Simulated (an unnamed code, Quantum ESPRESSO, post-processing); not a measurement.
# 1T-ZnCl2, 1 layer: capacitance across a vacuum gap, part 3 of 5

Aim: potential against charge for 1T-ZnCl2, 1 layer facing a metal electrode, and the capacitance that follows.

Quantum ESPRESSO 7.5; plane-wave DFT, LDA, GBRV ultrasoft pseudopotentials; geometry by the unnamed code with PAW datasets.

So far. Step 3 (Ground state: charge -0.0244 e): Gauss's law asks for a slope of 180.95 q/A = -0.393 eV/Å in the gap; the run gives -0.393. Step 4 (Self-consistent run: charge -0.0122 e): The electrode's potential over the Fermi level goes from 1.781 to 2.830 eV, the far face's from 3.848 to 3.869 eV.

## Step 5: SCF with pw.x

q2.in

```
&control
  prefix = 'q2'
  outdir = './out'
  pseudo_dir = './pseudo'
  calculation = 'scf'
  tprnfor = .true.
/
&system
  ibrav = 0
  nat = 3
  ntyp = 2
  ecutwfc = 40
  ecutrho = 200
  occupations = 'smearing'
  smearing = 'fd'
  degauss = 0.004
  assume_isolated = 'esm'
  esm_bc = 'bc3'
  tot_charge = 0.0
/
&electrons
  conv_thr = 1e-08
  mixing_beta = 0.4
  electron_maxstep = 120
  mixing_mode = 'local-TF'
  startingpot = 'file'
/
ATOMIC_SPECIES
  Cl  35.4500  cl_lda_v1.4.uspp.F.UPF
  Zn  65.3800  zn_lda_v1.uspp.F.UPF
CELL_PARAMETERS angstrom
  3.60078409367048 0.00000000000000 0.00000000000000
  -1.80039204683524 3.11837049866156 -0.00000000000000
  0.00000000000000 -0.00000000000000 18.61184287760000
ATOMIC_POSITIONS crystal
  Cl  0.666666666667 0.333333333333 0.033954647362
  Zn  0.000000000000 -0.000000000000 0.107459046894
  Cl  0.333333333333 0.666666666667 0.180962275497
K_POINTS automatic
  36 36 1 0 0 0
```

The run is started by

```bash
cp -r out/q1.save out/q2.save
OMP_NUM_THREADS=1 mpirun -n 4 pw.x -nk 4 -in q2.in > q2.out
```

Log:

```text
[banner, memory and clock lines left out]
Program PWSCF v.7.5 starts
[...]
Message from routine setup:
[...]
number of electrons       =        34.00
     number of Kohn-Sham states=           21
     kinetic-energy cutoff     =      40.0000  Ry
     charge density cutoff     =     200.0000  Ry
[...]
number of k points=   127  Fermi-Dirac smearing, width (Ry)=  0.0040
[...]
Dense  grid:    67527 G-vectors     FFT dimensions: (  32,  32, 160)
[...]
The initial density is read from file :
[...]
negative rho (up, down):  2.945E-02 0.000E+00
     Starting wfcs are   21 randomized atomic wfcs
[...]
negative rho (up, down):  2.942E-02 0.000E+00
[...]
estimated scf accuracy    <       0.00169778 Ry
[...]
negative rho (up, down):  2.937E-02 0.000E+00
[...]
estimated scf accuracy    <       0.00102553 Ry
[...]
negative rho (up, down):  2.934E-02 0.000E+00
[...]
estimated scf accuracy    <       0.00029137 Ry
[...]
negative rho (up, down):  2.929E-02 0.000E+00
[...]
estimated scf accuracy    <       0.00005512 Ry
[...]
negative rho (up, down):  2.917E-02 0.000E+00
[...]
estimated scf accuracy    <       0.00003682 Ry
[...]
negative rho (up, down):  2.918E-02 0.000E+00
[...]
estimated scf accuracy    <       0.00003151 Ry
[...]
negative rho (up, down):  2.924E-02 0.000E+00
[...]
estimated scf accuracy    <       0.00000819 Ry
[...]
negative rho (up, down):  2.929E-02 0.000E+00
[...]
estimated scf accuracy    <       0.00001493 Ry
[...]
negative rho (up, down):  2.936E-02 0.000E+00
[...]
estimated scf accuracy    <       0.00000343 Ry
[...]
negative rho (up, down):  2.942E-02 0.000E+00
[...]
estimated scf accuracy    <       0.00000357 Ry
[...]
negative rho (up, down):  2.946E-02 0.000E+00
[...]
estimated scf accuracy    <       0.00000380 Ry
[...]
negative rho (up, down):  2.945E-02 0.000E+00
[...]
estimated scf accuracy    <       0.00000111 Ry
[...]
negative rho (up, down):  2.947E-02 0.000E+00
[...]
estimated scf accuracy    <       0.00000002 Ry
[...]
negative rho (up, down):  2.947E-02 0.000E+00
[...]
estimated scf accuracy    <       0.00000009 Ry
[...]
negative rho (up, down):  2.946E-02 0.000E+00
[...]
estimated scf accuracy    <       0.00000001 Ry
[...]
negative rho (up, down):  2.947E-02 0.000E+00
[...]
estimated scf accuracy    <       0.00000001 Ry
[...]
negative rho (up, down):  2.947E-02 0.000E+00
[...]
the Fermi energy is    -5.8271 ev
!    total energy              =    -528.04365851 Ry
     estimated scf accuracy    <          4.9E-09 Ry
     smearing contrib. (-TS)   =       0.00000000 Ry
     internal energy E=F+TS    =    -528.04365851 Ry
[...]
one-electron contribution =   -9670.77166835 Ry
     hartree contribution      =    4829.97296328 Ry
     xc contribution           =     -60.31234930 Ry
     ewald contribution        =    4373.06739585 Ry
     convergence has been achieved in  17 iterations
     negative rho (up, down):  2.947E-02 0.000E+00
[...]
Total force =     0.028920     Total SCF correction =     0.000393
[...]
```

This step gave:

* Fermi energy: -5.827 eV
* vacuum line at the lower end of the cell, over the Fermi level: 5.826 eV
* slope of the potential above: 6.97e-5 eV/Å
* vacuum line at the upper end of the cell, over the Fermi level: 5.827 eV

The run needed 17 iterations to bring the estimated error under 1e-08 Ry.

The electrode's potential over the Fermi level goes from 2.830 to 5.827 eV, the far face's from 3.869 to 5.826 eV. The neutral sheet has a gap, in which the smearing places the Fermi level.

## Step 6: SCF with pw.x: charge 0.0122 e

q3.in is the input of step 5 with these lines changed:

```diff
@@ -1,3 +1,3 @@
 &control
-  prefix = 'q2'
+  prefix = 'q3'
   outdir = './out'
@@ -18,3 +18,3 @@
   esm_bc = 'bc3'
-  tot_charge = 0.0
+  tot_charge = 0.0122
 /
```

The run is started by

```bash
cp -r out/q2.save out/q3.save
OMP_NUM_THREADS=1 mpirun -n 4 pw.x -nk 4 -in q3.in > q3.out
```

Log:

```text
[banner, memory and clock lines left out]
Program PWSCF v.7.5 starts
[...]
Message from routine setup:
[...]
number of electrons       =        33.99
     number of Kohn-Sham states=           21
     kinetic-energy cutoff     =      40.0000  Ry
     charge density cutoff     =     200.0000  Ry
[...]
number of k points=   127  Fermi-Dirac smearing, width (Ry)=  0.0040
[...]
Dense  grid:    67527 G-vectors     FFT dimensions: (  32,  32, 160)
[...]
The initial density is read from file :
[...]
negative rho (up, down):  2.946E-02 0.000E+00
     Starting wfcs are   21 randomized atomic wfcs
[...]
negative rho (up, down):  2.943E-02 0.000E+00
[...]
estimated scf accuracy    <       0.00185505 Ry
[...]
negative rho (up, down):  2.943E-02 0.000E+00
[...]
estimated scf accuracy    <       0.00110993 Ry
[...]
negative rho (up, down):  2.941E-02 0.000E+00
[...]
estimated scf accuracy    <       0.00027938 Ry
[...]
negative rho (up, down):  2.935E-02 0.000E+00
[...]
estimated scf accuracy    <       0.00006131 Ry
[...]
negative rho (up, down):  2.920E-02 0.000E+00
[...]
estimated scf accuracy    <       0.00003689 Ry
[...]
negative rho (up, down):  2.921E-02 0.000E+00
[...]
estimated scf accuracy    <       0.00004781 Ry
[...]
negative rho (up, down):  2.926E-02 0.000E+00
[...]
estimated scf accuracy    <       0.00001206 Ry
[...]
negative rho (up, down):  2.930E-02 0.000E+00
[...]
estimated scf accuracy    <       0.00000915 Ry
[...]
negative rho (up, down):  2.939E-02 0.000E+00
[...]
estimated scf accuracy    <       0.00000215 Ry
[...]
negative rho (up, down):  2.946E-02 0.000E+00
[...]
estimated scf accuracy    <       0.00000661 Ry
[...]
negative rho (up, down):  2.948E-02 0.000E+00
[...]
estimated scf accuracy    <       0.00000443 Ry
[...]
negative rho (up, down):  2.948E-02 0.000E+00
[...]
estimated scf accuracy    <       0.00000116 Ry
[...]
negative rho (up, down):  2.949E-02 0.000E+00
[...]
estimated scf accuracy    <       0.00000052 Ry
[...]
negative rho (up, down):  2.949E-02 0.000E+00
[...]
estimated scf accuracy    <       0.00000021 Ry
[...]
negative rho (up, down):  2.948E-02 0.000E+00
[...]
estimated scf accuracy    <       0.00000009 Ry
[...]
negative rho (up, down):  2.947E-02 0.000E+00
[...]
estimated scf accuracy    <       0.00000004 Ry
[...]
negative rho (up, down):  2.948E-02 0.000E+00
[...]
the Fermi energy is    -8.9208 ev
!    total energy              =    -528.03616667 Ry
     estimated scf accuracy    <          4.4E-09 Ry
     smearing contrib. (-TS)   =      -0.00026057 Ry
     internal energy E=F+TS    =    -528.03590610 Ry
[...]
one-electron contribution =   -9668.21100449 Ry
     hartree contribution      =    4827.41097214 Ry
     xc contribution           =     -60.30326960 Ry
     ewald contribution        =    4373.06739585 Ry
     convergence has been achieved in  17 iterations
     negative rho (up, down):  2.948E-02 0.000E+00
[...]
Total force =     0.028967     Total SCF correction =     0.000351
[...]
```

This step gave:

```
Fermi energy                                                   : -8.921 eV
vacuum line at the lower end of the cell, over the Fermi level : 7.879 eV
slope of the potential above                                   : 0.1968 eV/Å
vacuum line at the upper end of the cell, over the Fermi level : 8.921 eV
```

The electrode's potential over the Fermi level goes from 5.827 to 8.921 eV, the far face's from 5.826 to 7.879 eV. The neutral sheet has a gap, in which the smearing places the Fermi level.

## Step 7: Ground state: charge 0.0244 e

q4.in is the input of step 6 with these lines changed:

```diff
@@ -1,3 +1,3 @@
 &control
-  prefix = 'q3'
+  prefix = 'q4'
   outdir = './out'
@@ -18,3 +18,3 @@
   esm_bc = 'bc3'
-  tot_charge = 0.0122
+  tot_charge = 0.0244
 /
```

The run is started by

```bash
cp -r out/q3.save out/q4.save
OMP_NUM_THREADS=1 mpirun -n 4 pw.x -nk 4 -in q4.in > q4.out
```

Log:

```text
[banner, memory and clock lines left out]
Program PWSCF v.7.5 starts
[...]
Message from routine setup:
[...]
number of electrons       =        33.98
     number of Kohn-Sham states=           21
     kinetic-energy cutoff     =      40.0000  Ry
     charge density cutoff     =     200.0000  Ry
[...]
number of k points=   127  Fermi-Dirac smearing, width (Ry)=  0.0040
[...]
Dense  grid:    67527 G-vectors     FFT dimensions: (  32,  32, 160)
[...]
The initial density is read from file :
[...]
negative rho (up, down):  2.947E-02 0.000E+00
     Starting wfcs are   21 randomized atomic wfcs
[...]
negative rho (up, down):  2.945E-02 0.000E+00
[...]
estimated scf accuracy    <       0.00198298 Ry
[...]
negative rho (up, down):  2.949E-02 0.000E+00
[...]
estimated scf accuracy    <       0.00117910 Ry
[...]
negative rho (up, down):  2.942E-02 0.000E+00
[...]
estimated scf accuracy    <       0.00025968 Ry
[...]
negative rho (up, down):  2.936E-02 0.000E+00
[...]
estimated scf accuracy    <       0.00006296 Ry
[...]
negative rho (up, down):  2.921E-02 0.000E+00
[...]
estimated scf accuracy    <       0.00003440 Ry
[...]
negative rho (up, down):  2.923E-02 0.000E+00
[...]
estimated scf accuracy    <       0.00004300 Ry
[...]
negative rho (up, down):  2.926E-02 0.000E+00
[...]
estimated scf accuracy    <       0.00001267 Ry
[...]
negative rho (up, down):  2.931E-02 0.000E+00
[...]
estimated scf accuracy    <       0.00000204 Ry
[...]
negative rho (up, down):  2.938E-02 0.000E+00
[...]
estimated scf accuracy    <       0.00000177 Ry
[...]
negative rho (up, down):  2.947E-02 0.000E+00
[...]
estimated scf accuracy    <       0.00000390 Ry
[...]
negative rho (up, down):  2.948E-02 0.000E+00
[...]
estimated scf accuracy    <       0.00000205 Ry
[...]
negative rho (up, down):  2.949E-02 0.000E+00
[...]
estimated scf accuracy    <       0.00000089 Ry
[...]
negative rho (up, down):  2.949E-02 0.000E+00
[...]
estimated scf accuracy    <       0.00000003 Ry
[...]
negative rho (up, down):  2.949E-02 0.000E+00
[...]
estimated scf accuracy    <       0.00000005 Ry
[...]
negative rho (up, down):  2.949E-02 0.000E+00
[...]
estimated scf accuracy    <       0.00000004 Ry
[...]
negative rho (up, down):  2.949E-02 0.000E+00
[...]
estimated scf accuracy    <       0.00000007 Ry
[...]
negative rho (up, down):  2.949E-02 0.000E+00
[...]
estimated scf accuracy    <       0.00000010 Ry
[...]
negative rho (up, down):  2.949E-02 0.000E+00
[...]
estimated scf accuracy    <       0.00000024 Ry
[...]
negative rho (up, down):  2.949E-02 0.000E+00
[...]
estimated scf accuracy    <       0.00000012 Ry
[...]
negative rho (up, down):  2.949E-02 0.000E+00
[...]
estimated scf accuracy    <       0.00000007 Ry
[...]
negative rho (up, down):  2.949E-02 0.000E+00
[...]
estimated scf accuracy    <       0.00000002 Ry
[...]
negative rho (up, down):  2.950E-02 0.000E+00
[...]
the Fermi energy is    -9.9824 ev
!    total energy              =    -528.02768965 Ry
     estimated scf accuracy    <          2.6E-09 Ry
     smearing contrib. (-TS)   =      -0.00045587 Ry
     internal energy E=F+TS    =    -528.02723378 Ry
[...]
one-electron contribution =   -9665.64592396 Ry
     hartree contribution      =    4824.84525372 Ry
     xc contribution           =     -60.29395938 Ry
     ewald contribution        =    4373.06739585 Ry
     convergence has been achieved in  22 iterations
     negative rho (up, down):  2.950E-02 0.000E+00
[...]
Total force =     0.029226     Total SCF correction =     0.000356
[...]
```

This step gave:

- Fermi energy: -9.982 eV
- vacuum line at the lower end of the cell, over the Fermi level: 7.901 eV
- slope of the potential above: 0.3935 eV/Å
- vacuum line at the upper end of the cell, over the Fermi level: 9.983 eV

The electrode's potential over the Fermi level goes from 8.921 to 9.983 eV, the far face's from 7.879 to 7.901 eV.

## Step 8: SCF with pw.x: charge 0.0488 e

q5.in is the input of step 7 with these lines changed:

```diff
@@ -1,3 +1,3 @@
 &control
-  prefix = 'q4'
+  prefix = 'q5'
   outdir = './out'
@@ -18,3 +18,3 @@
   esm_bc = 'bc3'
-  tot_charge = 0.0244
+  tot_charge = 0.0488
 /
```

The run is started by

```bash
cp -r out/q4.save out/q5.save
OMP_NUM_THREADS=1 mpirun -n 4 pw.x -nk 4 -in q5.in > q5.out
```

Log:

```text
[banner, memory and clock lines left out]
Program PWSCF v.7.5 starts
[...]
Message from routine setup:
[...]
number of electrons       =        33.95
     number of Kohn-Sham states=           21
     kinetic-energy cutoff     =      40.0000  Ry
     charge density cutoff     =     200.0000  Ry
[...]
number of k points=   127  Fermi-Dirac smearing, width (Ry)=  0.0040
[...]
Dense  grid:    67527 G-vectors     FFT dimensions: (  32,  32, 160)
[...]
The initial density is read from file :
[...]
negative rho (up, down):  2.948E-02 0.000E+00
     Starting wfcs are   21 randomized atomic wfcs
[...]
negative rho (up, down):  2.938E-02 0.000E+00
[...]
estimated scf accuracy    <       0.00880377 Ry
[...]
negative rho (up, down):  2.944E-02 0.000E+00
[...]
estimated scf accuracy    <       0.00524432 Ry
[...]
negative rho (up, down):  2.952E-02 0.000E+00
[...]
estimated scf accuracy    <       0.00089727 Ry
[...]
negative rho (up, down):  2.947E-02 0.000E+00
[...]
estimated scf accuracy    <       0.00057841 Ry
[...]
negative rho (up, down):  2.925E-02 0.000E+00
[...]
estimated scf accuracy    <       0.00025190 Ry
[...]
negative rho (up, down):  2.925E-02 0.000E+00
[...]
estimated scf accuracy    <       0.00017376 Ry
[...]
negative rho (up, down):  2.918E-02 0.000E+00
[...]
estimated scf accuracy    <       0.00007370 Ry
[...]
negative rho (up, down):  2.917E-02 0.000E+00
[...]
estimated scf accuracy    <       0.00003247 Ry
[...]
negative rho (up, down):  2.921E-02 0.000E+00
[...]
estimated scf accuracy    <       0.00000665 Ry
[...]
negative rho (up, down):  2.940E-02 0.000E+00
[...]
estimated scf accuracy    <       0.00000596 Ry
[...]
negative rho (up, down):  2.944E-02 0.000E+00
[...]
estimated scf accuracy    <       0.00000789 Ry
[...]
negative rho (up, down):  2.946E-02 0.000E+00
[...]
estimated scf accuracy    <       0.00000242 Ry
[...]
negative rho (up, down):  2.950E-02 0.000E+00
[...]
estimated scf accuracy    <       0.00000161 Ry
[...]
negative rho (up, down):  2.950E-02 0.000E+00
[...]
estimated scf accuracy    <       0.00000123 Ry
[...]
negative rho (up, down):  2.952E-02 0.000E+00
[...]
estimated scf accuracy    <       0.00000101 Ry
[...]
negative rho (up, down):  2.952E-02 0.000E+00
[...]
estimated scf accuracy    <       0.00000099 Ry
[...]
negative rho (up, down):  2.953E-02 0.000E+00
[...]
estimated scf accuracy    <       0.00000027 Ry
[...]
negative rho (up, down):  2.952E-02 0.000E+00
[...]
estimated scf accuracy    <       0.00000005 Ry
[...]
negative rho (up, down):  2.952E-02 0.000E+00
[...]
estimated scf accuracy    <       0.00000006 Ry
[...]
negative rho (up, down):  2.953E-02 0.000E+00
[...]
estimated scf accuracy    <       0.00000006 Ry
[...]
negative rho (up, down):  2.953E-02 0.000E+00
[...]
estimated scf accuracy    <       0.00000007 Ry
[...]
negative rho (up, down):  2.953E-02 0.000E+00
[...]
estimated scf accuracy    <       0.00000009 Ry
[...]
negative rho (up, down):  2.954E-02 0.000E+00
[...]
estimated scf accuracy    <       0.00000009 Ry
[...]
negative rho (up, down):  2.953E-02 0.000E+00
[...]
estimated scf accuracy    <       0.00000009 Ry
[...]
negative rho (up, down):  2.954E-02 0.000E+00
[...]
estimated scf accuracy    <       0.00000006 Ry
[...]
negative rho (up, down):  2.953E-02 0.000E+00
[...]
estimated scf accuracy    <       0.00000009 Ry
[...]
negative rho (up, down):  2.953E-02 0.000E+00
[...]
estimated scf accuracy    <       0.00000001 Ry
[...]
negative rho (up, down):  2.953E-02 0.000E+00
[...]
estimated scf accuracy    <       0.00000002 Ry
[...]
negative rho (up, down):  2.953E-02 0.000E+00
[...]
the Fermi energy is   -12.0670 ev
!    total energy              =    -528.00791464 Ry
     estimated scf accuracy    <          7.3E-10 Ry
     smearing contrib. (-TS)   =      -0.00078551 Ry
     internal energy E=F+TS    =    -528.00712913 Ry
[...]
one-electron contribution =   -9660.50725969 Ry
     hartree contribution      =    4819.70799336 Ry
     xc contribution           =     -60.27525866 Ry
     ewald contribution        =    4373.06739585 Ry
     convergence has been achieved in  29 iterations
     negative rho (up, down):  2.953E-02 0.000E+00
[...]
Total force =     0.029625     Total SCF correction =     0.000153
[...]
```

This step gave:

- Fermi energy: -12.07 eV
- vacuum line at the lower end of the cell, over the Fermi level: 7.905 eV
- slope of the potential above: 0.7870 eV/Å
- vacuum line at the upper end of the cell, over the Fermi level: 12.07 eV

The electrode's potential over the Fermi level goes from 9.983 to 12.067 eV, the far face's from 7.901 to 7.905 eV.

Gauss's law asks for a slope of 180.95 q/A = 0.786 eV/Å in the gap; the run gives 0.787.

Each curve counts from the Fermi level of its own run.

The potential energy (potential at -0.0244 e) oscillates, so the rows of the table below give means over windows of 1 Å about each position, cut where the curve ends. Its maxima inside the range that stand out by 2 % of the span (Å: eV): 1.3: -5.33, 2.7: -5.35, 5.1: 3.30. Its minima: 0.7: -13.5, 2.0: -8.81, 3.4: -13.7.

The runs together. Potential energy against z; means over each step:

```csv
z (Å),potential at -0.0244 e (eV),potential at -0.0122 e (eV),potential at 0 e (eV),potential at 0.0122 e (eV),potential at 0.0244 e (eV),potential at 0.0488 e (eV)
-9,3.85,3.87,5.83,7.88,7.90,7.91
-8,3.85,3.87,5.83,7.88,7.90,7.91
-7,3.85,3.87,5.83,7.88,7.90,7.91
-6,3.85,3.87,5.83,7.88,7.90,7.91
-5,3.85,3.87,5.83,7.88,7.90,7.91
-4,3.85,3.87,5.83,7.88,7.90,7.91
-3,3.85,3.87,5.83,7.88,7.90,7.90
-2,3.84,3.86,5.82,7.87,7.89,7.90
-1,3.58,3.61,5.56,7.62,7.64,7.64
0,-2.60,-2.57,-0.608,1.44,1.46,1.46
1,-9.21,-9.18,-7.21,-5.16,-5.14,-5.14
2,-7.80,-7.75,-5.77,-3.70,-3.66,-3.63
3,-9.31,-9.25,-7.24,-5.16,-5.11,-5.05
4,-2.77,-2.66,-0.621,1.51,1.60,1.74
5,3.18,3.40,5.56,7.82,8.05,8.46
6,3.07,3.47,5.82,8.26,8.67,9.46
7,2.69,3.28,5.83,8.47,9.08,10.3
8,2.30,3.09,5.83,8.66,9.47,11.0
9,1.96,2.92,5.83,8.83,9.80,11.7
```

## Step 9: Potential against charge, and the capacitance

The electrode's potential less the Fermi level by charge of the slab:

```csv
charge of the slab (1e13 e/cm²),electrode's potential less the Fermi level (eV)
-2.17,1.78
-1.09,2.83
0.00,5.83
1.09,8.92
2.17,9.98
4.35,12.1
```

Slopes between neighbouring charges; a slope that includes zero charge spans the gap. Table of differential capacitance by charge of the slab:

```csv
charge of the slab (1e13 e/cm²),differential capacitance (μF/cm²)
-1.63,1.66
-0.54,0.581
0.54,0.563
1.63,1.64
3.26,1.67
```

(Continued in part 4 of 5.)

[Logs are printed without paths, hosts, clocks, repeated set-up lines and the standing remarks that a program may print on its own settings, such as how far it seeks lower states.]

[Hosts, paths, dates, database ids (printed as entryN), source tags and the programs' standing remarks are cut or masked in the printed files.]

[Maps of the electrostatic potential energy from the unnamed code leave out the sawtooth potential of an applied field or a dipole correction, so their vacuum need not be flat; planar profiles and work functions include it.]
